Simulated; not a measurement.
# P (puckered monolayer): band edges against the vacuum level, part 2 of 2

Wanted: ionisation potential and electron affinity of P (puckered monolayer) from density functionals and G0W0.

Density functionals and G0W0, plane waves, PAW, Coulomb interaction cut off across the vacuum. Known limits of the many-body steps: not at the basis limit; coarse mesh for a sheet.

So far. Step 5 (PBE0, 4×6×1 mesh): The gap stands +1.41 eV against PBEsol. Step 6 (G0W0@PBEsol, 182 bands, 6×8×1 mesh): The gap on the mesh goes from 0.71 eV to 1.26 eV, a correction of +0.55 eV. The program marks an edge row as in doubt. Between the two edge states, bare exchange in place of the xc potential would open the gap by 4.90 eV, and correlation takes back 4.35 eV.

## Step 7: G0W0@PBEsol, 496 bands, 6×8×1 mesh

Level of this step: G0W0 on PBEsol, plane waves, PAW.

Bands and screening cutoff are moved together, since each hides the error of the other.

Input file input.yaml:

```yaml
crystal:
  lattice:
    - [4.44437393, 0.0, 0.0]
    - [0.0, 3.2826980345, 0.0]
    - [0.0, 0.0, 27.4]
  atoms:
    - { symbol: P, position: [0.0828742293, 0.0, 0.538556083] }
    - { symbol: P, position: [0.4171257707, 0.5, 0.538556083] }
    - { symbol: P, position: [0.5828742293, 0.5, 0.461443917] }
    - { symbol: P, position: [0.9171257707, 0.0, 0.461443917] }
  periodic: [true, true, false]
kpoints:
  mp_grid: { grid: [6, 8, 1] }
hamiltonian:
  xc: pbesol
scf:
  occupations: { method: fixed }
gw:
  n_empty_bands: 486
  ecut_chi: 66.0
  qp_bands: [v2, c2]
  qp_kpoints: band_edges
  screening: { model: contour_deformation }
```

Command:

```bash
dft run input.yaml --threads 2 --pin off --max-ram 92160MiB --backend cuda --events-out ev --progress --plain --runs-dir out --devices 1 --max-vram 13GiB  # rebuilt from the run's record
```

Numbers of over 12 decimals in the logs are rounded to 6 here.

The log of the run:

```text
GPUs: using 1 of 1 available (devices: 1).
[...]
GPU FFT provider: cuFFT
GPU libraries: cuBLAS 13.8.2, cuFFT 12.4.0, cuSOLVER 12.3.4
Crystal: 4 atoms, lattice volume = 399.753 Å³
Basis set: ecut = 420 eV, 7855 PW (Γ)
Bands: 14, of which v1, the nominal top of the filled ones, is band 10 counted from 1 (9 counted from 0)
Symmetry: 8 space group operations
[...]
k-points: 20 of 48
[...]
10    12     -3.0518    -9.4113    -4.0901   -14.1107  0.6927    -2.3521    -2.4425  root ?
[...]
19     9     -6.2393   -15.4447     1.8226   -13.2344  0.6654    -6.6486    -6.6270  root
    19    10     -6.2393   -15.4447     1.8226   -13.2344  0.6654    -6.6486    -6.6270  root
    19    11     -2.5980    -7.4271    -3.9656   -11.9006  0.6865    -2.0428    -2.0901  root
    19    12     -2.5980    -7.4271    -3.9656   -11.9006  0.6865    -2.0428    -2.0901  root
[key lines of the parts left out:]
SCF converged after 6 iterations
Free energy (F): -2959.926086 eV
Fermi energy:    -4.952811 eV
```

It took 35 s on 1 × NVIDIA H100 80GB HBM3 (shared by 6 runs) with 2 threads of AMD EPYC 7R13 (Zen 3), shared host; peak memory 3.1 GiB; 60 s of CPU time.

This step gave:

* bands summed: 496
* plane waves in the screening matrix: 485
* G0W0 gap on the mesh: 1.441 eV
* k of the valence top: 0, 0, 0
* k of the conduction bottom: 0, 0, 0
* starting gap on the mesh: 0.7103 eV
* least direct G0W0 gap on the computed points: 1.441 eV

Against the run with 6×8×1 mesh, 172 empty bands, screening to 33 eV, the gap moves by +0.18 eV.

## Step 8: G0W0@PBEsol, 1057 bands, 6×8×1 mesh

Edit input.yaml of step 7 so:

```diff
@@ -17,5 +17,6 @@
   occupations: { method: fixed }
+  convergence: { dr2_threshold: 1.0e-10 }
 gw:
-  n_empty_bands: 486
-  ecut_chi: 66.0
+  n_empty_bands: 1047
+  ecut_chi: 110.0
   qp_bands: [v2, c2]
```

The log of the run:

```text
GPUs: using 1 of 1 available (devices: 1).
[...]
GPU FFT provider: cuFFT
GPU libraries: cuBLAS 13.8.2, cuFFT 12.4.0, cuSOLVER 12.3.4
Crystal: 4 atoms, lattice volume = 399.753 Å³
Basis set: ecut = 420 eV, 7855 PW (Γ)
Bands: 14, of which v1, the nominal top of the filled ones, is band 10 counted from 1 (9 counted from 0)
Symmetry: 8 space group operations
[...]
k-points: 20 of 48
[...]
1    12     -2.4824    -8.6962    -4.3771   -13.4982  0.6716    -2.0294    -2.0575  root
[...]
19     9     -6.2394   -15.4447     1.6619   -13.2344  0.6629    -6.8480    -6.7878  root
    19    10     -6.2394   -15.4447     1.6619   -13.2344  0.6629    -6.8480    -6.7878  root
    19    11     -2.5982    -7.4271    -4.0877   -11.9005  0.6845    -2.1905    -2.2124  root
    19    12     -2.5982    -7.4271    -4.0877   -11.9005  0.6845    -2.1905    -2.2124  root
[key lines of the parts left out:]
SCF converged after 8 iterations
Free energy (F): -2959.926086 eV
Fermi energy:    -4.952978 eV
```

The job ended after 99 s (1 × NVIDIA H100 80GB HBM3 (shared by 6 runs) with 2 threads; peak memory 7 GiB).

Numbers from this step:

| Quantity | Value |
| --- | --- |
| bands summed | 1057 |
| plane waves in the screening matrix | 1045 |
| G0W0 gap on the mesh | 1.515 eV |
| k of the valence top | 0, 0, 0 |
| k of the conduction bottom | 0, 0, 0 |
| starting gap on the mesh | 0.7103 eV |
| least direct G0W0 gap on the computed points | 1.515 eV |

Against the run with 6×8×1 mesh, 486 empty bands, screening to 66 eV, the gap moves by +0.07 eV.

## Step 9: G0W0@PBEsol, 1933 bands, 6×8×1 mesh

Edit input.yaml of step 8 so:

```diff
@@ -17,6 +17,5 @@
   occupations: { method: fixed }
-  convergence: { dr2_threshold: 1.0e-10 }
 gw:
-  n_empty_bands: 1047
-  ecut_chi: 110.0
+  n_empty_bands: 1923
+  ecut_chi: 165.0
   qp_bands: [v2, c2]
```

The log of the run:

```text
GPUs: using 1 of 1 available (devices: 1).
[...]
GPU FFT provider: cuFFT
GPU libraries: cuBLAS 13.8.2, cuFFT 12.4.0, cuSOLVER 12.3.4
Crystal: 4 atoms, lattice volume = 399.753 Å³
Basis set: ecut = 420 eV, 7855 PW (Γ)
Bands: 14, of which v1, the nominal top of the filled ones, is band 10 counted from 1 (9 counted from 0)
Symmetry: 8 space group operations
[...]
k-points: 20 of 48
[...]
16    12     -2.2329    -8.7450    -4.5525   -13.6637  0.6717    -1.8492    -1.8667  root
    19     9     -6.2393   -15.4447     1.5975   -13.2344  0.6620    -6.9449    -6.8520  root ?
    19    10     -6.2393   -15.4447     1.5975   -13.2344  0.6620    -6.9449    -6.8520  root ?
    19    11     -2.5980    -7.4271    -4.1593   -11.9006  0.6839    -2.2706    -2.2838  root
    19    12     -2.5980    -7.4271    -4.1593   -11.9006  0.6839    -2.2706    -2.2838  root
[key lines of the parts left out:]
SCF converged after 6 iterations
Free energy (F): -2959.926086 eV
Fermi energy:    -4.952811 eV
```

The job ended after 7.2 min (1 × NVIDIA H100 80GB HBM3 (shared by 6 runs) with 2 threads; peak memory 17 GiB).

Numbers from this step:

* bands summed: 1933
* plane waves in the screening matrix: 1955
* G0W0 gap on the mesh: 1.527 eV
* k of the valence top: 0, 0, 0
* k of the conduction bottom: 0, 0, 0
* starting gap on the mesh: 0.7103 eV
* least direct G0W0 gap on the computed points: 1.527 eV

Against the run with 6×8×1 mesh, 1047 empty bands, screening to 110 eV, the gap moves by +0.012 eV.

## Step 10: Edges on one scale

Energies in eV below the vacuum level of the top face. Times are wall times on 1 × NVIDIA H100 80GB HBM3 (shared by 6 runs) with 2 threads of AMD EPYC 7R13 (Zen 3), shared host, good to a factor of about two.

| level | mesh | ionisation potential | electron affinity | difference | time |
| --- | --- | --- | --- | --- | --- |
| PBEsol | 4×6×1 | 4.94 | 4.24 | 0.70 | 3.8 s |
| r2SCAN | 6×8×1 | 5.09 | 4.18 | 0.92 | 5.3 s |
| HSE06 | 4×6×1 | 5.36 | 3.93 | 1.43 | 12 s |
| PBE0 | 4×6×1 | 5.71 | 3.60 | 2.11 | 15 s |
| G0W0@PBEsol, 182 bands | 6×8×1 | 4.92 | 3.66 | 1.26 | 21 s |
| G0W0@PBEsol, 496 bands | 6×8×1 | 5.25 | 3.81 | 1.44 | 35 s |
| G0W0@PBEsol, 1057 bands | 6×8×1 | 5.45 | 3.93 | 1.51 | 99 s |
| G0W0@PBEsol, 1933 bands | 6×8×1 | 5.53 | 4.00 | 1.53 | 7.2 min |

## Step 11: Results

```yaml
pbesol: IP 4.94 eV, EA 4.24 eV
r2scan: IP 5.09 eV, EA 4.18 eV
hse06: IP 5.36 eV, EA 3.93 eV
pbe0: IP 5.71 eV, EA 3.60 eV
g0w0_pbesol_1933_bands_short_of_the_band_limit: IP 5.53 eV, EA 4.00 eV
estimated_g0w0_limit: IP 5.62 eV, EA 4.08 eV
known_limits: not at the basis limit; coarse mesh for a sheet
```

In words: From 182 to 1933 bands the ionisation potential grows by +0.60 eV while the gap changes by +0.27 eV. A line in one over the bands estimates limits of 5.62 eV and 4.08 eV; the pair below gives 5.62 eV for the first. Against PBEsol, G0W0 at that limit moves the valence edge by −0.69 eV and the conduction edge by +0.15 eV. Absolute G0W0 levels, the valence edge above all, usually converge more slowly with bands than the gap, and all values hold for this one mesh. The mesh in the plane is coarse for a sheet; gap and any exciton binding can still move on denser ones. The program marks a band-edge row as in doubt, so the gap is less sure than its digits.

[Paths, hosts, dates, memory and timing lines, banners, echoed tables and standing remarks are left out of the program output.]

[Logs are printed without paths, hosts, clocks, repeated set-up lines and the standing remarks that a program may print on its own settings, such as how far it seeks lower states.]

[Runs of the session that timed out or met a known fault of the program may be left out.]

[Cells called generated may have been cut or substituted from an entry of the Crystallography Open Database or the Materials Project.]

[Hosts, paths, dates, database ids (printed as entryN), source tags and the programs' standing remarks are cut or masked in the printed files.]
